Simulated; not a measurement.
# NiSe2 monolayer (2H): phonon inputs changed, part 2 of 2

Which inputs matter for the phonons of NiSe2 monolayer (2H), and which break the run?

DFT LDA, scalar-relativistic, plane waves, PAW; PAW set soft_1.

So far, highest frequency on the path or at a solved wavevector (cm⁻¹): step 3 (response at finite wavevector) 256.

### Step 5. Test: a typed displacement of 0.002 Å

The change under test: a typed displacement of 0.002 Å. A short step drowns in force noise and a long one picks up anharmonic terms. Against the base run the input also has finite displacements, to which this key belongs, in place of linear response, in a 2×2×1 supercell and a 18×18×1 k mesh.

This step: DFT LDA, scalar-relativistic, plane waves, PAW; PAW set soft_1.

The input, input.yaml:

```yaml
crystal:
  lattice:
    - [3.3451446579, 0.0, 0.0]
    - [-1.672572329, 2.8969802531, 0.0]
    - [0.0, 0.0, 30.46]
  atoms:
    - { symbol: Ni, position: [0.3333333333, 0.6666666667, 0.3282994091] }
    - { symbol: Se, position: [0.6666666667, 0.3333333333, 0.3723234371] }
    - { symbol: Se, position: [0.6666666667, 0.3333333333, 0.2842753811] }
  periodic: [true, true, false]
kpoints:
  mp_grid: { grid: [18, 18, 1] }
hamiltonian:
  xc: lda
  pseudopotentials: { kind: paw, paw: { folder: soft_1 }, xc_functional: pbe }
scf:
  occupations: { method: methfessel_paxton, width: 0.2 }
output:
  eigenvalues: true
phonons:
  method: fd
  supercell: [2, 2, 1]
  temperatures: { t_max: 1000, t_step: 50 }
  qpath:
    path:
      - [0.0, 0.0, 0.0]
      - [0.5, 0.0, 0.0]
      - [0.33333333, 0.33333333, 0.0]
      - [0.0, 0.0, 0.0]
    npoints: 10
  amplitude: 0.002
```

Run with:

```
dft run input.yaml --threads 4 --pin off --max-ram 16384MiB --backend cpu --events-out ev --progress --plain --runs-dir out
```

Numbers of over 12 decimals in the logs are rounded to 6 here.

The program printed:

```text
[...]
Crystal: 12 atoms, lattice volume = 1180.729 Å³
Basis set: ecut = 420 eV, 23081 PW (Γ)
Bands: 120, of which v1, the nominal top of the filled ones, is band 100 counted from 1 (99 counted from 0)
Symmetry: 48 space group operations
k-points: 12 of 81 (time reversal used)
[...]
SCF iter   1: F=—  HF=-66160.305593 eV  |F-HF|=—  |Δ(HF+E_count)|=         —  Δρ=3.58e-8  dr2=9.55e-12  ethr=1.00e-12  ⟨swp⟩=5.0  Hψ=3950  notcnv=0
[...]
SCF iter   2: F=-66160.305593 eV  HF=-66160.305593 eV  |F-HF|=2.33e-10  |Δ(HF+E_count)|=  4.37e-11  S|Δr|=    0.00e0  Δρ=4.47e-8  dr2=1.28e-11  ethr=1.00e-12  ⟨swp⟩=9.8  Hψ=7122  notcnv=0
SCF 1 converged in 2 iterations: F = -66160.305593 eV  dr2 = 1.28e-11
[...]
Symmetry: 2 space group operations
k-points: 25 of 81 (time reversal used)
iter 1 solved again at ethr=1.02e-8 eV; its pass at ethr=3.10e-3 eV (dr2=2.03e-5 eV) is discarded
[...]
SCF iter  10: F=-66160.305582 eV  HF=-66160.305582 eV  |F-HF|=1.60e-10  |Δ(HF+E_count)|=  5.97e-10  S|Δr|=    0.00e0  Δρ=1.39e-8  dr2=1.85e-12  ethr=1.00e-12  ⟨swp⟩=9.2  Hψ=19142  notcnv=0
SCF 2 converged in 10 iterations: F = -66160.305582 eV  dr2 = 1.85e-12
[...]
SCF iter   4: F=-66160.305581 eV  HF=-66160.305581 eV  |F-HF|=2.47e-10  |Δ(HF+E_count)|=  6.40e-10  S|Δr|=    0.00e0  Δρ=1.81e-8  dr2=3.10e-12  ethr=1.00e-12  ⟨swp⟩=9.9  Hψ=19135  notcnv=0
SCF 3 converged in 4 iterations: F = -66160.305581 eV  dr2 = 3.10e-12
[...]
SCF iter   1: F=—  HF=-66160.305579 eV  |F-HF|=—  |Δ(HF+E_count)|=         —  Δρ=6.67e-5  dr2=2.23e-5  ethr=4.57e-9  ⟨swp⟩=4.5  Hψ=14180  notcnv=0  defer=22
eigensolver tolerance schedule calibrated: the retry pair's looser diagonalisation under-reported the residual by θ = 0.59 (0.10/decade); ethr = c·dr2/N_el runs at the constant in force after the calibration composes with the one it found (an armed cap, an earlier calibration), c = 9.8e-2
[...]
SCF iter   2: F=—  HF=-66160.305578 eV  |F-HF|=—  |Δ(HF+E_count)|=   5.18e-7  S|Δr|=    0.00e0  Δρ=2.55e-5  dr2=1.08e-5  ethr=4.57e-9  ⟨swp⟩=3.0  Hψ=6333  notcnv=0  defer=22
[...]
SCF iter  10: F=-66160.305575 eV  HF=-66160.305575 eV  |F-HF|=4.07e-10  |Δ(HF+E_count)|=   1.60e-9  S|Δr|=    0.00e0  Δρ=5.58e-9  dr2=1.23e-12  ethr=1.00e-12  ⟨swp⟩=9.9  Hψ=18854  notcnv=0
SCF 4 converged in 10 iterations: F = -66160.305575 eV  dr2 = 1.23e-12
[...]
SCF iter   6: F=-66160.305575 eV  HF=-66160.305575 eV  |F-HF|=4.07e-10  |Δ(HF+E_count)|=  9.02e-10  S|Δr|=    0.00e0  Δρ=9.12e-9  dr2=9.61e-13  ethr=1.00e-12  ⟨swp⟩=8.3  Hψ=18225  notcnv=0
SCF 5 converged in 6 iterations: F = -66160.305575 eV  dr2 = 9.61e-13
SCF converged after 2 iterations
[...]
Free energy (F): -66160.305593 eV
[...]
Internal energy: -66160.273092 eV  (E = F + TS)
E sigma→0 (E₀):  -66160.297467 eV
Entropy (-TS):   -0.032501 eV (-2.708 meV/atom)
Fermi energy:    -4.807914 eV
[...]
--- Forces (eV/Å), atoms counted from 1 ---
  atom   1  Ni    -0.00000000     0.00000000     0.00000000
  atom   2  Se    -0.00000000     0.00000000    -0.00055098
  atom   3  Se    -0.00000000     0.00000000     0.00055098
  atom   4  Ni    -0.00000000     0.00000000     0.00000000
  atom   5  Se    -0.00000000     0.00000000    -0.00055098
  atom   6  Se     0.00000000     0.00000000     0.00055098
  atom   7  Ni    -0.00000000     0.00000000     0.00000000
  atom   8  Se     0.00000000     0.00000000    -0.00055098
  atom   9  Se    -0.00000000    -0.00000000     0.00055098
  atom  10  Ni    -0.00000000     0.00000000     0.00000000
  atom  11  Se     0.00000000     0.00000000    -0.00055098
  atom  12  Se    -0.00000000     0.00000000     0.00055098
  max |Σ_I F_I| component: 3.15e-16 eV/Å
--- Band table (eV; the first three rows and the last of 12) ---
  k-point 0: bands = [... 96 lower, -6.1708, -6.1708, -3.7633, -3.7633, -3.5889, -3.5889, -3.5889, -3.5340, ... 16 higher]
  k-point 1: bands = [... 96 lower, -6.0867, -6.0867, -4.0177, -3.8540, -3.7656, -3.7656, -3.6873, -3.6281, ... 16 higher]
  k-point 2: bands = [... 96 lower, -5.9732, -5.8827, -4.5661, -4.2151, -4.1559, -4.1559, -4.1005, -3.8797, ... 16 higher]
  k-point 11: bands = [... 96 lower, -5.7868, -5.6037, -5.6037, -5.6037, -5.0804, -4.7828, -4.7828, -4.7828, ... 16 higher]
  ° read free of the cell's end (the report's vacuum.weakly_bound_levels)
--- Phonons: 4 displaced members + reference (amplitude 0.002 Å, Σ member SCF iterations 30) ---
  symmetry images taken by strict's conditions (phonons.symmetry_images: auto; settled by no image being taken that strict refuses); asymmetry of the core-correction force 3.0e-6 eV/Å at the most on a site, 2.2e-5 eV/Å summed over every site of the supercell
  ASR residual: 6.564e-3 → 0.000e0 eV/Å²; symmetrization residual: 5.549e-5 eV/Å²
  largest component of a force at the reference: 5.5e-4 eV/Å
  ASR residual per site (eV/Å²): 6.56e-3 3.80e-3 3.80e-3
  Γ frequencies (cm⁻¹): 0.00 0.00 0.00 131.71 131.71 183.60 216.87 231.32 231.32
[...]
zero-point energy: 0.080692 eV/cell   skipped modes (ω ≤ 0): 3   left out of the sums: 6.89e-4 of the cell's modes: C_V's classical limit lies that fraction below 3 k_B per atom; for a crystal, a wire or a layer, F and S can be off by more, and a phonons.interpolated_qmesh denser along its periods is the remedy for the sampling
```

Wall time 8 min (4 threads of Arm Neoverse V1, shared host); peak memory 4.7 GiB.

This step gave:

| Quantity | Value |
| --- | --- |
| atoms in the supercell | 12 |
| sum-rule residual before enforcement | 0.006564 eV/Å² |
| lowest frequency on the path | 0 cm⁻¹ |
| highest frequency on the path or at a solved wavevector | 254.8 cm⁻¹ |
| mean frequency | 144.7 cm⁻¹ |
| highest optical mode at the zone centre (no LO-TO term) | 231.3 cm⁻¹ |
| lowest optical zone-centre mode | 131.7 cm⁻¹ |
| zero-point energy per atom | 26.9 meV |
| heat capacity at 300 K | 23.74 J/(mol atoms K) |
| vibrational entropy at 300 K | 38.63 J/(mol atoms K) |

Patterns of degenerate modes are one choice out of their space. Modes at Γ, with each element's share of the kinetic energy:

| mode | frequency (cm⁻¹) | symmetry | Ni % | Se % |
| --- | --- | --- | --- | --- |
| 1 | 0.0 | acoustic | 27 | 73 |
| 2 | 0.0 | acoustic | 27 | 73 |
| 3 | 0.0 | acoustic | 27 | 73 |
| 4 | 131.7 | E'' | 0 | 100 |
| 5 | 131.7 | E'' | 0 | 100 |
| 6 | 183.6 | A1' | 0 | 100 |
| 7 | 216.9 | A2'' | 73 | 27 |
| 8 | 231.3 | E' | 73 | 27 |
| 9 | 231.3 | E' | 73 | 27 |

With finite displacements and a typed displacement of 0.002 Å in place of linear response, the modes at Γ move by up to 0.1 cm⁻¹.

### Step 6. Test: listed wavevectors

The change under test: listed wavevectors. Wavevectors can be solved one by one, with no interpolation. Against the base run the input also has a 18×18×1 k mesh.

input.yaml, the sections that differ from step 5:

```yaml
phonons:
  method: dfpt
  qpoints: [[0.5, 0, 0], [0.5, 0.5, 0], [0.25, 0, 0]]
# crystal, kpoints, hamiltonian, scf, output: as in step 5
```

The program printed:

```text
Warning: the 18x18x1 k mesh does not hold 1 of the 3 requested q, among them q = (0.25, 0, 0) of phonons.qpoints (the mesh's divisions times q: (4.5, 0, 0)), which it misses, and the deck smears. If the converged state has partly filled bands (fractional occupations, or a band filled at one k or k + q and empty at another: a metal; a gapped crystal whose smearing reaches a band edge, as Fermi-Dirac does for a gap under about twenty widths; or one whose k mesh leaves the Fermi level beyond a band edge at some k + q) the run will refuse this, after the SCF or at the pair pass of the first q whose k + q partners show such bands. [rest of the remark cut]
Warning: the 18x18x1 k mesh does not hold 1 of the 3 requested q, among them q = (0.25, 0, 0) of phonons.qpoints (the mesh's divisions times q: (4.5, 0, 0)), which it misses. Where each spin channel of the converged state fills one whole number of bands, its own, at every k and k + q (a gapped crystal under scf.occupations.method: fixed, without spin polarisation, is such a state), the run solves such a q all the sam [...]
Warning: crystal.symmetry: narrowed to the stabiliser of the run's FFT grids — unitary ops 12 → 6. A phonons.method: dfpt run fills in the rows of the dynamical matrix that it does not solve by its symmetry operations, which is exact only for operations that map its FFT grids onto themselves: filled in by any other, the frequencies could depend on the order in which like atoms are typed, or, by more than the grids' own error, on where the crystal sits among the grids' points. Excluded: 6 operations. The run can therefore solve more perturbations, solve them on more k-points, or both, and cost more. [rest of the remark cut]
Engine: dft, aarch64-unknown-linux-gnu
Pseudopotentials: kind: paw
Pseudopotential: Ni, paw, valence charge 18, recommended cutoff 420 eV (normal), soft_1/Ni.paw
Pseudopotential: Se, paw, valence charge 16, recommended cutoff 420 eV (normal), soft_1/Se.paw
Functional definition: SPW92
  exchange = slater_x
  correlation = pw_c
Crystal: 3 atoms, lattice volume = 295.182 Å³
Basis set: ecut = 420 eV (smoothed over ±3.0 %; plane waves to 437.0 eV, density to 1747.9 eV), 6115 PW (Γ), exchange–correlation on 48×48×432 points (8 copies of the dense FFT grid, shifted against one another)
Bands: 30, of which v1, the nominal top of the filled ones, is band 25 counted from 1 (24 counted from 0)
Symmetry: 12 space group operations
k-points: 91 of 324 (irreducible under 2 space group operations, time reversal used)
Non-local potential: Ni, projectors of the file, l = 0: 3, l = 1: 2, l = 2: 3, l = 3: 1
Non-local potential: Se, projectors of the file, l = 0: 2, l = 1: 2, l = 2: 3, l = 3: 1
PAW form: soft (Blöchl's): semilocal exchange-correlation on the pseudo side does not see the compensation charge
[...]
SCF iter  16: F=-16540.076375 eV  HF=-16540.076375 eV  |F-HF|=5.46e-11  |Δ(HF+E_count)|=  2.69e-10  S|Δr|=    0.00e0  Δρ=8.06e-9  dr2=2.47e-13  ethr=1.00e-12  ⟨swp⟩=8.9  Hψ=16792  notcnv=0
the search or the solves at the SCF's close seem to have found levels that the self-consistency loop had missed (the run counts 1). By its estimate they hold under 1e-12 electrons; where the run keeps them, the occupations were computed again with them
SCF 1 converged in 16 iterations: F = -16540.076375 eV  dr2 = 2.47e-13
[...]
DFPT response loops at Γ: preconditioner auto → none (partly filled bands, converged f_vac=0.788); β = 0.50; Broyden in place of MSR1
Step failed. What follows is not a result of the run: it is the report of the last solve that finished, which converged after 16 SCF iterations.
an eigenvalue changed by more than its tolerance at an iteration that met the thresholds in force, so the SCF went on 1 time: the last check found none over its tolerance
Free energy (F): -16540.076375 eV
Harris-Foulkes:  -16540.076375 eV  (|F-HF|=5.46e-11)
Internal energy: -16540.068250 eV  (E = F + TS)
E sigma→0 (E₀):  -16540.074343 eV
Entropy (-TS):   -0.008125 eV (-2.708 meV/atom)
Fermi energy:    -4.807928 eV
Step filling:    the computed levels leave a gap of 0.0360 eV = 0.2 smearing widths at the electron count; against every level under it full and every level over it empty, smearing changes F+E_penalty+E_count by -3.048 meV and its σ→0 estimate by -1.016 meV
--- Per-component energies (eV) ---
  E_band       = -1916.983118
  E_kinetic    = 564.522907
  E_local      = -154960.422956  (includes V_loc(G=0)·N_el)
  E_nonlocal   = -810.593167
  E_hartree    = 77303.421039
  E_xc         = -281.853947
  E_vxc        = -326.841065  (∫ρ·V_xc dr)
  E_paw        = -5683.447409  (= ΣΔE_a)
  E_vpaw       = -990.491017  (= ΣTr[D̂ρ^β])
  E_aug_tail   = 0.000009  (compensation charges beyond the density's cutoff)
  E_ewald      = 67323.436434
  E_core_change = 4.868841  (= ΣΔE_core)
  E_smearing   = -0.008125  (= −TS)
  E_closure    = 0.000000  (closes the sum)
  Σ components = -16540.076375   (vs F -16540.076375, Δ=0.00e0)
--- Band table (eV; the first three rows and the last of 91) ---
  k-point 0: bands = [... 21 lower, -6.7760, -6.1734, -3.7633, -3.7633, -3.4642, -3.4642, -0.9120 (-0.9122°), -0.3443 (-0.3499°), ... 6 higher]
  k-point 1: bands = [... 21 lower, -6.7912, -6.1163, -4.0177, -3.8540, -3.6873, -3.4685, -0.8112 (-0.8115°), -0.2857 (-0.2914°), ... 6 higher]
  k-point 2: bands = [... 21 lower, -6.8404, -5.9762, -4.5661, -4.2151, -4.1005, -3.4808, -0.6082 (-0.6086°), -0.1195 (-0.1252°), ... 6 higher]
  k-point 90: bands = [... 21 lower, -7.2803, -7.1510, -6.7315, -5.8574, -4.7844, -3.5524, -0.1141, 1.7956 (1.7964°), ... 6 higher]
  ° read free of the cell's end (the report's vacuum.weakly_bound_levels)
End of that report.
Error: the 18x18x1 k mesh cannot serve 1 of the 3 requested q, among them q = (0.25, 0, 0) of phonons.qpoints (the mesh's divisions times q: (4.5, 0, 0)), which it misses, and this state has partly filled bands (fractional occupations, or a band filled at one k or k + q and empty at another: a metal; a gapped crystal whose smearing reaches a band edge, as Fermi-Dirac does for a gap under about twenty widths; or one w [...]
```

Run time: 60 s. Hardware: 4 threads; peak memory 1.8 GiB.

The run ended with an error after its SCF cycle had converged; no result of it is taken.

The program's message: “the 18x18x1 k mesh cannot serve 1 of the 3 requested q, among them q = (0.25, 0, 0) of phonons.qpoints (the mesh's divisions times q: (4.5, 0, 0)), which it misses, and this state has partly filled ba …”

### Step 7. Outcome

```
highest optical mode at the zone centre (no LO-TO term), base                            : 232 cm⁻¹
lowest optical zone-centre mode, base                                                    : 132 cm⁻¹
highest optical mode at the zone centre (no LO-TO term), a typed displacement of 0.002 Å : 231 cm⁻¹
lowest optical zone-centre mode, a typed displacement of 0.002 Å                         : 132 cm⁻¹
```

In words: With a path without a q mesh the run was refused at the start: a path without a q mesh. With finite displacements and a typed displacement of 0.002 Å in place of linear response, the modes at Γ move by up to 0.1 cm⁻¹. With listed wavevectors the run ended with an error. With no gap, or one that is small against the smearing, the frequencies hang on the k mesh and the smearing, most of all near Kohn anomalies. The phonon runs are without spin polarisation, although Ni often carries a moment. In a sheet or slab the interpolated bending branch near Γ is rough, since the rotational sum rule isn't imposed. The PAW files were made for PBE and serve the other functionals too. The starting cell was built on a prototype and not taken from a measurement. These are harmonic frequencies at zero temperature: anharmonic shifts, linewidths and thermal expansion are left out.

[Logs are printed without paths, hosts, clocks, repeated set-up lines and the standing remarks that a program may print on its own settings, such as how far it seeks lower states.]

[Hosts, paths, dates, database ids (printed as entryN), source tags and the programs' standing remarks are cut or masked in the printed files.]
